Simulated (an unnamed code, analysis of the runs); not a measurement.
# linear La chain: one bond drawn out, part 4 of 5

How fast does the current decay across a gap in a linear La chain?

unnamed code; DFT revPBE, plane waves, PAW; relaxation of a chain's period (the session's first sound run).

So far, conductance of the junction (G₀): step 4 (the open system, stretch of the bond -0.2 Å, k-mesh 1×1×4) 3.86; step 5 (stretch of the bond 0.3 Å) 3.73; step 7 (stretch of the bond 0.7 Å) 2.87; step 8 (stretch of the bond 1.2 Å) 1.85; step 9 (stretch of the bond 1.8 Å) 1.24.

**11. Transmission between the leads, stretch of the bond 2.5 Å, k-mesh 1×1×4**

This step: DFT revPBE, plane waves, PAW; transmission of a junction in a chain (unnamed code).

The bond is now opened by 2.5 Å, the other bonds kept.

The cell differs from the one that the last finished run ended in (c 37.782 → 38.482 Å).

Contents of input.yaml:

```yaml
crystal:
  lattice:
    - [7.5, 0.0, 0.0]
    - [0.0, 7.5, 0.0]
    - [0.0, 0.0, 38.4817707276]
  atoms:
    - { symbol: La, position: [0.5, 0.5, 0.0] }
    - { symbol: La, position: [0.5, 0.5, 0.077919515] }
    - { symbol: La, position: [0.5, 0.5, 0.155839029] }
    - { symbol: La, position: [0.5, 0.5, 0.233758544] }
    - { symbol: La, position: [0.5, 0.5, 0.311678058] }
    - { symbol: La, position: [0.5, 0.5, 0.389597573] }
    - { symbol: La, position: [0.5, 0.5, 0.532482913] }
    - { symbol: La, position: [0.5, 0.5, 0.610402427] }
    - { symbol: La, position: [0.5, 0.5, 0.688321942] }
    - { symbol: La, position: [0.5, 0.5, 0.766241456] }
    - { symbol: La, position: [0.5, 0.5, 0.844160971] }
    - { symbol: La, position: [0.5, 0.5, 0.922080485] }
kpoints:
  mp_grid: { grid: [1, 1, 4] }
scf:
  occupations: { method: fermi_dirac, width: 0.05 }
hamiltonian:
  xc: revpbe
output:
  transmission:
    e_range: [-2, 2]
    de: 0.035
    kmesh: [1, 1]
    reduced_basis: true
    leads: [[11, 0]]
  dos: { projected: true, e_range: [-4, 3] }
  write_potential: true
  write_density: true
  volumetric_format: npy
```

Command:

```bash
$ dft run input.yaml --threads 4 --pin off --max-ram 8192MiB --backend cpu --events-out ev --progress --plain --runs-dir out
```

Numbers of over 12 decimals in the logs are rounded to 6 here.

The program printed:

```text
[...]
Crystal: 12 atoms, lattice volume = 2164.600 Å³
Basis set: ecut = 420 eV, 42393 PW (Γ)
Bands: 80, of which v1, the nominal top of the filled ones, is band 66 counted from 1 (65 counted from 0)
Symmetry: 16 space group operations
[...]
k-points: 3 of 4
[...]
basis      : 497 plane waves across, 48 finite elements along
  points     : 1, standing for a mesh of 1 x 1
[...]
filled         : 2.8 meV under the level at which it is neutral
    channels       : 4.000000e0 a spin
[...]
junction   : crystal 0 to crystal 0, -1.50 to 33.98 Å
    transmission   : 8.370586e-1 a spin
[...]
conductance    : 1.1634e14 S/m² at 300 K (1.1641e14 on every other energy)
[...]
resistance     : 6.7809e-3 Ω µm² beyond half of each lead's own
[key lines of the parts left out:]
SCF converged after 16 iterations
Free energy (F): -75059.336951 eV
Fermi energy:    0.015251 eV
```

Wall time 94 s (4 threads of Arm Neoverse V2, shared host); peak memory 3.7 GiB.

Transmission, one spin against energy, zero at the Fermi level:

energy (eV), transmission, one spin and a bar:
```
   -2.000       0.00 
   -1.895       0.00 
   -1.790       0.00 
   -1.685       0.00 
   -1.615       0.00 
   -1.510       0.00 
   -1.405       0.00 
   -1.300       0.00 
   -1.195       0.00 
   -1.090       0.00 
   -0.985       0.42 ######
   -0.915       0.72 ###########
   -0.810       0.88 #############
   -0.705       0.93 ##############
   -0.600       0.94 ##############
   -0.495       0.95 ##############
   -0.390       0.96 ##############
   -0.285       0.97 ##############
   -0.215       0.94 ##############
   -0.110       0.87 #############
   -0.005       0.84 ############
    0.100       0.88 #############
    0.205       0.95 ##############
    0.310       1.01 ###############
    0.415       1.18 ##################
    0.485       1.17 #################
    0.590       1.27 ###################
    0.625       2.01 ##############################
    0.695       1.63 ########################
    0.800       0.50 #######
    0.905       0.88 #############
    1.010       0.97 ##############
    1.115       0.88 #############
    1.185       0.91 ##############
    1.290       0.96 ##############
    1.395       0.98 ###############
    1.430       1.00 ###############
    1.500       0.95 ##############
    1.605       0.71 ###########
    1.710       0.62 #########
    1.815       0.56 ########
    1.885       0.58 #########
```

The conductance is 0.845 G₀, with 4 channels a spin open in the lead. The conductance is 0.68 times that of the last run that gave one. The lead's Hamiltonian steps by 15.9 meV, which the program lets pass, though it counts in the error estimate.

**12. Transmission between the leads, stretch of the bond 3.3 Å, k-mesh 1×1×4**

The bond is now opened by 3.3 Å, the other bonds kept.

The cell differs from the one that the last finished run ended in (c 38.482 → 39.282 Å).

input.yaml, the sections that differ from step 11:

```yaml
crystal:
  lattice:
    - [7.5, 0.0, 0.0]
    - [0.0, 7.5, 0.0]
    - [0.0, 0.0, 39.2817707276]
  atoms:
    - { symbol: La, position: [0.5, 0.5, 0.0] }
    - { symbol: La, position: [0.5, 0.5, 0.076332631] }
    - { symbol: La, position: [0.5, 0.5, 0.152665261] }
    - { symbol: La, position: [0.5, 0.5, 0.228997892] }
    - { symbol: La, position: [0.5, 0.5, 0.305330522] }
    - { symbol: La, position: [0.5, 0.5, 0.381663153] }
    - { symbol: La, position: [0.5, 0.5, 0.542004216] }
    - { symbol: La, position: [0.5, 0.5, 0.618336847] }
    - { symbol: La, position: [0.5, 0.5, 0.694669478] }
    - { symbol: La, position: [0.5, 0.5, 0.771002108] }
    - { symbol: La, position: [0.5, 0.5, 0.847334739] }
    - { symbol: La, position: [0.5, 0.5, 0.923667369] }
# kpoints, scf, hamiltonian, output: as in step 11
```

The program printed:

```text
[...]
Crystal: 12 atoms, lattice volume = 2209.600 Å³
Basis set: ecut = 420 eV, 43275 PW (Γ)
Bands: 80, of which v1, the nominal top of the filled ones, is band 66 counted from 1 (65 counted from 0)
Symmetry: 16 space group operations
[...]
k-points: 3 of 4
[...]
basis      : 497 plane waves across, 49 finite elements along
  points     : 1, standing for a mesh of 1 x 1
[...]
filled         : 7.3 meV under the level at which it is neutral
    channels       : 4.000000e0 a spin
[...]
junction   : crystal 0 to crystal 0, -1.50 to 34.78 Å
    transmission   : 4.109768e-1 a spin
[...]
conductance    : 5.7680e13 S/m² at 300 K (5.7752e13 on every other energy)
[...]
resistance     : 1.5522e-2 Ω µm² beyond half of each lead's own
[key lines of the parts left out:]
SCF converged after 20 iterations
Free energy (F): -75059.174469 eV
Fermi energy:    -0.046241 eV
```

Elapsed: 1.8 min, on 4 threads; peak memory 4 GiB; 6.5 min of CPU time.

Transmission, one spin against energy, zero at the Fermi level:

```
energy (eV)  transmission, one spin
     -2.000                       0
     -1.790                       0
     -1.615                       0
     -1.405                       0
     -1.195                       0
     -0.985                  0.0635
     -0.810                   0.329
     -0.600                   0.512
     -0.390                   0.569
     -0.320                   0.582
     -0.215                   0.525
     -0.005                   0.411
      0.205                   0.550
      0.415                   0.786
      0.590                    1.08
      0.660                    1.23
      0.800                    1.01
      1.010                   0.851
      1.080                   0.969
      1.185                   0.922
      1.395                   0.807
      1.605                   0.385
      1.815                   0.404
```

The conductance is 0.419 G₀, with 4 channels a spin open in the lead. The conductance is 0.50 times that of the last run that gave one. The lead's Hamiltonian steps by 14.0 meV, which the program lets pass, though it counts in the error estimate.

**13. The open system, stretch of the bond 4.2 Å, k-mesh 1×1×3**

The bond is now opened by 4.2 Å, the other bonds kept.

The cell differs from the one that the last finished run ended in (c 39.282 → 40.182 Å).

input.yaml, the sections that differ from step 12:

```yaml
crystal:
  lattice:
    - [7.5, 0.0, 0.0]
    - [0.0, 7.5, 0.0]
    - [0.0, 0.0, 40.1817707276]
  atoms:
    - { symbol: La, position: [0.5, 0.5, 0.0] }
    - { symbol: La, position: [0.5, 0.5, 0.074622916] }
    - { symbol: La, position: [0.5, 0.5, 0.149245832] }
    - { symbol: La, position: [0.5, 0.5, 0.223868747] }
    - { symbol: La, position: [0.5, 0.5, 0.298491663] }
    - { symbol: La, position: [0.5, 0.5, 0.373114579] }
    - { symbol: La, position: [0.5, 0.5, 0.552262505] }
    - { symbol: La, position: [0.5, 0.5, 0.626885421] }
    - { symbol: La, position: [0.5, 0.5, 0.701508337] }
    - { symbol: La, position: [0.5, 0.5, 0.776131253] }
    - { symbol: La, position: [0.5, 0.5, 0.850754168] }
    - { symbol: La, position: [0.5, 0.5, 0.925377084] }
kpoints:
  mp_grid: { grid: [1, 1, 3] }
# scf, hamiltonian, output: as in step 12
```

The program printed:

```text
[...]
Crystal: 12 atoms, lattice volume = 2260.225 Å³
Basis set: ecut = 420 eV, 44215 PW (Γ)
Bands: 80, of which v1, the nominal top of the filled ones, is band 66 counted from 1 (65 counted from 0)
Symmetry: 16 space group operations
[...]
k-points: 2 of 3
[...]
basis      : 497 plane waves across, 50 finite elements along
  points     : 1, standing for a mesh of 1 x 1
[...]
filled         : 9.9 meV under the level at which it is neutral
    channels       : 4.000000e0 a spin
[...]
junction   : crystal 0 to crystal 0, -1.50 to 35.68 Å
    transmission   : 1.171355e-1 a spin
[...]
conductance    : 1.6547e13 S/m² at 300 K (1.6575e13 on every other energy)
[...]
resistance     : 5.8618e-2 Ω µm² beyond half of each lead's own
[key lines of the parts left out:]
SCF converged after 17 iterations
Free energy (F): -75059.105770 eV
Fermi energy:    -0.105622 eV
```

Elapsed: 1.9 min, on 4 threads; peak memory 2.9 GiB; 6.8 min of CPU time.

The transmission, one spin by energy, zero at the Fermi level:

```
energy (eV)  transmission, one spin
      -2.00                       0
      -1.90                       0
      -1.79                       0
      -1.69                       0
      -1.58                       0
      -1.48                       0
      -1.37                       0
      -1.23                       0
      -1.12                       0
      -1.02                 0.00395
      -0.92                  0.0294
      -0.81                  0.0698
      -0.70                   0.116
      -0.60                   0.146
      -0.49                   0.162
      -0.39                   0.176
      -0.28                   0.182
      -0.18                   0.148
      -0.07                   0.119
      -0.01                   0.117
       0.07                   0.127
       0.17                   0.161
       0.28                   0.215
       0.38                   0.285
       0.48                   0.343
       0.59                   0.462
       0.66                    1.53
       0.69                    1.00
       0.80                   0.677
       0.91                   0.554
       1.01                   0.255
       1.08                   0.581
       1.11                   0.560
       1.22                   0.482
       1.36                   0.442
       1.47                   0.298
       1.57                   0.198
       1.68                   0.497
       1.78                   0.231
       1.89                   0.308
       1.99                   0.440
```

The conductance is 0.120 G₀, with 4 channels a spin open in the lead. The conductance is 0.29 times that of the last run that gave one. The lead's Hamiltonian steps by 13.1 meV, which the program lets pass, though it counts in the error estimate.

**14. Side by side**

Times are for 4 threads of Arm Neoverse V2, shared host. Results by setting:

```
no.  stretch of the bond (Å)  conductance at 300 K (G₀)     time  memory (GiB)
  1                     -0.2                      3.859     77 s           3.5
  2                      0.3                      3.727     80 s           3.5
  3                      0.7                      2.868  1.8 min           3.6
  4                      1.2                      1.850     93 s           3.6
  5                      1.8                      1.239     91 s           3.7
  6                      2.5                     0.8446     94 s           3.7
  7                      3.3                     0.4187  1.8 min           4.0
  8                      4.2                     0.1201  1.9 min           2.9
```

The runs together. The transmission by energy, zero at the Fermi level:

```
energy (eV)   -0.2    0.3      1.2    1.8     3.3     4.2
    -2.0000      0      0        0      0       0       0
    -1.7550      0      0        0      0       0       0
    -1.5100      0      0        0      0       0       0
    -1.2650      0      0        0      0       0       0
    -0.9850  0.783  0.708    0.459  0.892  0.0635  0.0105
    -0.7400   2.63   2.26    0.945  0.983   0.420   0.101
    -0.6000   2.77   2.48     1.09   1.03   0.512   0.146
    -0.4950   3.34   2.91     1.14   1.05   0.541   0.162
    -0.2500   3.80   3.59     1.54   1.17   0.554   0.174
    -0.0050   3.86   3.73     1.86   1.24   0.411   0.117
     0.2400   3.86   3.70     1.75   1.23   0.586   0.195
     0.4850   4.82   4.66     2.29   1.50   0.824   0.343
     0.6950   5.69   5.67     3.78   2.94   0.102    1.00
     0.7650   5.79   5.66     2.77   1.96   0.980   0.732
     0.8350   5.81   5.46     1.05  0.577    1.01   0.634
     0.9050   5.73   4.60     1.55   1.46   0.976   0.554
     0.9400   5.58   3.73     1.85  0.734   0.952   0.518
     1.0100   2.83   2.49    0.244  0.529   0.851   0.255
     1.2550  0.983  1.000  0.00225  0.439   0.882   0.469
     1.5000  0.939  0.998   0.0683  0.755   0.554   0.250
     1.7450   1.10   2.79     1.40  0.911   0.371   0.214
```

**15. The trend**

This step: exponential fit of the tunnelling conductance (analysis of the runs above).

A straight line through the logarithm tests for exponential decay.

Conductance of the junction against stretch of one bond:

```
stretch of one bond (Å)  conductance of the junction (G₀)
                  1.800                              1.24
                  2.500                             0.845
                  3.300                             0.419
                  4.200                             0.120
```

Least-squares line through the logarithm of the conductance of the junction (ln values against stretch of one bond). The fit:

```
  slope  intercept  r.m.s. residual  points
-0.9731      2.135             0.17       4
```

By hand, from the two widest gaps: β = ln(0.419 / 0.120) / 0.9 Å = 1.39 per Å. With G ∝ exp(−2κd), κ = 0.694 Å⁻¹, and a flat barrier of ħ²κ²/2m = 3.81 eV·Å² × κ² = 1.83 eV would give it.

[end of part 4 of 5]

[Logs are printed without paths, hosts, clocks, repeated set-up lines and the standing remarks that a program may print on its own settings, such as how far it seeks lower states.]

[Hosts, paths, dates, database ids (printed as entryN), source tags and the programs' standing remarks are cut or masked in the printed files.]
